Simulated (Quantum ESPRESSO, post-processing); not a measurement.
# 2H-MoSSe, 1 layer against a metal electrode: a series in the charge of the slab, part 3 of 3

What law, if any, do the results for 2H-MoSSe, 1 layer against a metal electrode follow against the charge of the slab?

Quantum ESPRESSO 7.5; plane-wave DFT, PBE, GBRV ultrasoft pseudopotentials.

So far. Step 3 (SCF with pw.x, 0 ×10¹³ e/cm²): Inside the slab this potential holds the local part of the pseudopotentials, which can be repulsive at the nuclei; only its value in the vacuum has a meaning of its own. Step 4 (Ground state, 1 ×10¹³ e/cm²): Inside the slab this potential holds the local part of the pseudopotentials, which can be repulsive at the nuclei; only its value in the vacuum has a meaning of its own.

## 5. Ground state, -1.5 ×10¹³ e/cm²

m1.esm.in

```
&control
  prefix = 'm1.esm'
  outdir = './out'
  pseudo_dir = './pseudo'
  calculation = 'scf'
  tprnfor = .true.
/
&system
  ibrav = 0
  nat = 3
  ntyp = 3
  ecutwfc = 40
  ecutrho = 200
  occupations = 'smearing'
  smearing = 'fd'
  degauss = 0.004
  assume_isolated = 'esm'
  esm_bc = 'bc3'
  tot_charge = -0.01372
/
&electrons
  conv_thr = 1e-08
  mixing_beta = 0.4
  electron_maxstep = 120
  mixing_mode = 'plain'
  startingpot = 'file'
/
ATOMIC_SPECIES
  Se  78.9710  se_pbe_v1.uspp.F.UPF
  Mo  95.9500  mo_pbe_v1.uspp.F.UPF
  S   32.0600  s_pbe_v1.4.uspp.F.UPF
CELL_PARAMETERS angstrom
  3.21763586800000 0.00000000000000 0.00000000000000
  -1.60881793400000 2.78655440200000 0.00000000000000
  0.00000000000000 0.00000000000000 19.39307137800000
ATOMIC_POSITIONS crystal
  Se  0.333333333300 0.666666666700 0.019587494330
  Mo  0.000000000000 0.000000000000 0.107679557530
  S   0.333333333300 0.666666666700 0.186671737230
K_POINTS automatic
  24 24 1 0 0 0
```

On the command line:

```bash
$ cp -r out/m2.esm.save out/m1.esm.save
$ OMP_NUM_THREADS=1 mpirun -n 4 pw.x -nk 4 -in m1.esm.in > m1.esm.out
```

Log:

```text
[banner, memory and clock lines left out]
Program PWSCF v.7.5 starts
[...]
Message from routine setup:
[...]
number of electrons       =        26.01
     number of Kohn-Sham states=           17
     kinetic-energy cutoff     =      40.0000  Ry
     charge density cutoff     =     200.0000  Ry
[...]
number of k points=    61  Fermi-Dirac smearing, width (Ry)=  0.0040
[...]
Dense  grid:    56127 G-vectors     FFT dimensions: (  27,  27, 180)
[...]
The initial density is read from file :
[...]
negative rho (up, down):  2.624E-03 0.000E+00
     Starting wfcs are   21 randomized atomic wfcs
[...]
negative rho (up, down):  2.594E-03 0.000E+00
[...]
estimated scf accuracy    <       0.01353781 Ry
[...]
negative rho (up, down):  2.594E-03 0.000E+00
[...]
estimated scf accuracy    <       0.13415163 Ry
[...]
negative rho (up, down):  2.593E-03 0.000E+00
[...]
estimated scf accuracy    <       0.00184524 Ry
[...]
negative rho (up, down):  2.586E-03 0.000E+00
[...]
estimated scf accuracy    <       0.00001957 Ry
[...]
negative rho (up, down):  2.584E-03 0.000E+00
[...]
estimated scf accuracy    <       0.00007397 Ry
[...]
negative rho (up, down):  2.583E-03 0.000E+00
[...]
estimated scf accuracy    <       0.00001011 Ry
[...]
negative rho (up, down):  2.582E-03 0.000E+00
[...]
estimated scf accuracy    <       0.00000183 Ry
[...]
negative rho (up, down):  2.582E-03 0.000E+00
[...]
estimated scf accuracy    <       0.00000138 Ry
[...]
negative rho (up, down):  2.581E-03 0.000E+00
[...]
estimated scf accuracy    <       0.00000051 Ry
[...]
negative rho (up, down):  2.581E-03 0.000E+00
[...]
estimated scf accuracy    <       0.00000011 Ry
[...]
negative rho (up, down):  2.581E-03 0.000E+00
[...]
estimated scf accuracy    <       0.00000002 Ry
[...]
negative rho (up, down):  2.581E-03 0.000E+00
[...]
estimated scf accuracy    <       0.00000004 Ry
[...]
negative rho (up, down):  2.581E-03 0.000E+00
[...]
estimated scf accuracy    <       0.00000002 Ry
[...]
negative rho (up, down):  2.580E-03 0.000E+00
[...]
the Fermi energy is    -3.0249 ev
!    total energy              =    -207.21443221 Ry
     estimated scf accuracy    <          4.0E-09 Ry
     smearing contrib. (-TS)   =      -0.00024100 Ry
     internal energy E=F+TS    =    -207.21419122 Ry
[...]
one-electron contribution =   -7006.96408509 Ry
     hartree contribution      =    3500.51854640 Ry
     xc contribution           =     -57.58501361 Ry
     ewald contribution        =    3356.81636108 Ry
     convergence has been achieved in  14 iterations
     negative rho (up, down):  2.580E-03 0.000E+00
[...]
Total force =     0.006935     Total SCF correction =     0.000368
[...]
```

Run time: 54 s. Hardware: 4 MPI ranks of Arm Neoverse V2, shared host; peak memory 0.42 GiB.

Read from the output:

```
Fermi energy                                                   : -3.025 eV
vacuum line at the lower end of the cell, over the Fermi level : 3.673 eV
slope of the potential above                                   : -0.2766 eV/Å
vacuum line at the upper end of the cell, over the Fermi level : 3.025 eV
```

Inside the slab this potential holds the local part of the pseudopotentials, which can be repulsive at the nuclei; only its value in the vacuum has a meaning of its own.

## 6. Ground state, -3 ×10¹³ e/cm²

m0.esm.in, as its differences from the input of step 5:

```diff
@@ -1,3 +1,3 @@
 &control
-  prefix = 'm1.esm'
+  prefix = 'm0.esm'
   outdir = './out'
@@ -18,3 +18,3 @@
   esm_bc = 'bc3'
-  tot_charge = -0.01372
+  tot_charge = -0.02744
 /
```

On the command line:

```bash
$ cp -r out/m1.esm.save out/m0.esm.save
$ OMP_NUM_THREADS=1 mpirun -n 4 pw.x -nk 4 -in m0.esm.in > m0.esm.out
```

Log:

```text
[banner, memory and clock lines left out]
Program PWSCF v.7.5 starts
[...]
Message from routine setup:
[...]
number of electrons       =        26.03
     number of Kohn-Sham states=           17
     kinetic-energy cutoff     =      40.0000  Ry
     charge density cutoff     =     200.0000  Ry
[...]
number of k points=    61  Fermi-Dirac smearing, width (Ry)=  0.0040
[...]
Dense  grid:    56127 G-vectors     FFT dimensions: (  27,  27, 180)
[...]
The initial density is read from file :
[...]
negative rho (up, down):  2.582E-03 0.000E+00
     Starting wfcs are   21 randomized atomic wfcs
[...]
negative rho (up, down):  2.548E-03 0.000E+00
[...]
estimated scf accuracy    <       0.01350117 Ry
[...]
negative rho (up, down):  2.548E-03 0.000E+00
[...]
estimated scf accuracy    <       0.13377571 Ry
[...]
negative rho (up, down):  2.546E-03 0.000E+00
[...]
estimated scf accuracy    <       0.00195806 Ry
[...]
negative rho (up, down):  2.539E-03 0.000E+00
[...]
estimated scf accuracy    <       0.00001827 Ry
[...]
negative rho (up, down):  2.537E-03 0.000E+00
[...]
estimated scf accuracy    <       0.00007597 Ry
[...]
negative rho (up, down):  2.531E-03 0.000E+00
[...]
estimated scf accuracy    <       0.00001122 Ry
[...]
negative rho (up, down):  2.531E-03 0.000E+00
[...]
estimated scf accuracy    <       0.00000137 Ry
[...]
negative rho (up, down):  2.531E-03 0.000E+00
[...]
estimated scf accuracy    <       0.00000172 Ry
[...]
negative rho (up, down):  2.528E-03 0.000E+00
[...]
estimated scf accuracy    <       0.00000115 Ry
[...]
negative rho (up, down):  2.528E-03 0.000E+00
[...]
estimated scf accuracy    <       0.00000011 Ry
[...]
negative rho (up, down):  2.528E-03 0.000E+00
[...]
estimated scf accuracy    <       0.00000006 Ry
[...]
negative rho (up, down):  2.528E-03 0.000E+00
[...]
estimated scf accuracy    <       0.00000005 Ry
[...]
negative rho (up, down):  2.527E-03 0.000E+00
[...]
the Fermi energy is    -1.6020 ev
!    total energy              =    -207.21677326 Ry
     estimated scf accuracy    <          8.6E-09 Ry
     smearing contrib. (-TS)   =      -0.00040877 Ry
     internal energy E=F+TS    =    -207.21636448 Ry
[...]
one-electron contribution =   -7009.61205900 Ry
     hartree contribution      =    3503.17229022 Ry
     xc contribution           =     -57.59295678 Ry
     ewald contribution        =    3356.81636108 Ry
     convergence has been achieved in  13 iterations
     negative rho (up, down):  2.527E-03 0.000E+00
[...]
Total force =     0.007741     Total SCF correction =     0.000697
[...]
```

It took 52 s on 4 MPI ranks; peak memory 0.53 GiB.

Read from the output:

```
Fermi energy                                                   : -1.602 eV
vacuum line at the lower end of the cell, over the Fermi level : 3.657 eV
slope of the potential above                                   : -0.5532 eV/Å
vacuum line at the upper end of the cell, over the Fermi level : 1.602 eV
```

Inside the slab this potential holds the local part of the pseudopotentials, which can be repulsive at the nuclei; only its value in the vacuum has a meaning of its own.

## 7. The series side by side

The series in one table:

```csv
the charge of the slab (positive: electrons removed),electrode's level over the Fermi level (eV),far face's level over the Fermi level (eV),field in the gap (eV/Å)
-3 ×10¹³ e/cm²,1.602,3.657,-0.5532
-1.5 ×10¹³ e/cm²,3.025,3.673,-0.2766
0 ×10¹³ e/cm²,5.18,4.417,6.827e-05
1 ×10¹³ e/cm²,6.843,5.145,0.1846
2 ×10¹³ e/cm²,7.811,5.175,0.3689
3 ×10¹³ e/cm²,8.766,5.192,0.5534
4.5 ×10¹³ e/cm²,10.19,5.201,0.83
6 ×10¹³ e/cm²,11.61,5.208,1.107
7 ×10¹³ e/cm²,12.56,5.207,1.291
8 ×10¹³ e/cm²,13.5,5.21,1.476
```

## 8. A check by hand

Last interval: C = Δσ/ΔV = 0.00102 e/Å² / 0.949 V × 1602 = 1.72 µF/cm².

## 9. Results

```
mean capacitance at positive charge : 1.61 μF/cm²
effective gap ε₀/C                  : 5.49 Å
top atoms to electrode              : 6.08 Å
```

In words: The series holds 10 members; mean capacitance at positive charge: 1.61 μF/cm²; effective gap ε₀/C: 5.49 Å; top atoms to electrode: 6.08 Å (PBE, GBRV ultrasoft). Interval by interval C lies between 0.98 and 1.73 µF/cm², least between 0 and 1×10¹³ e/cm², where the slab has few states at the Fermi level. The far face's level moves by 1.55 eV over the series, so the slab's own states take part of the voltage. The labels count charge on the starting cell; on the relaxed cell the densities are 1.021 times as large. Vacuum fills the gap; ions don't answer the charge; added electrons can spill towards the electrode at the most negative charges.

[Logs are printed without paths, hosts, clocks, repeated set-up lines and the standing remarks that a program may print on its own settings, such as how far it seeks lower states.]

[Hosts, paths, dates, database ids (printed as entryN), source tags and the programs' standing remarks are cut or masked in the printed files.]

[Maps of the electrostatic potential energy from the unnamed code leave out the sawtooth potential of an applied field or a dipole correction, so their vacuum need not be flat; planar profiles and work functions include it.]
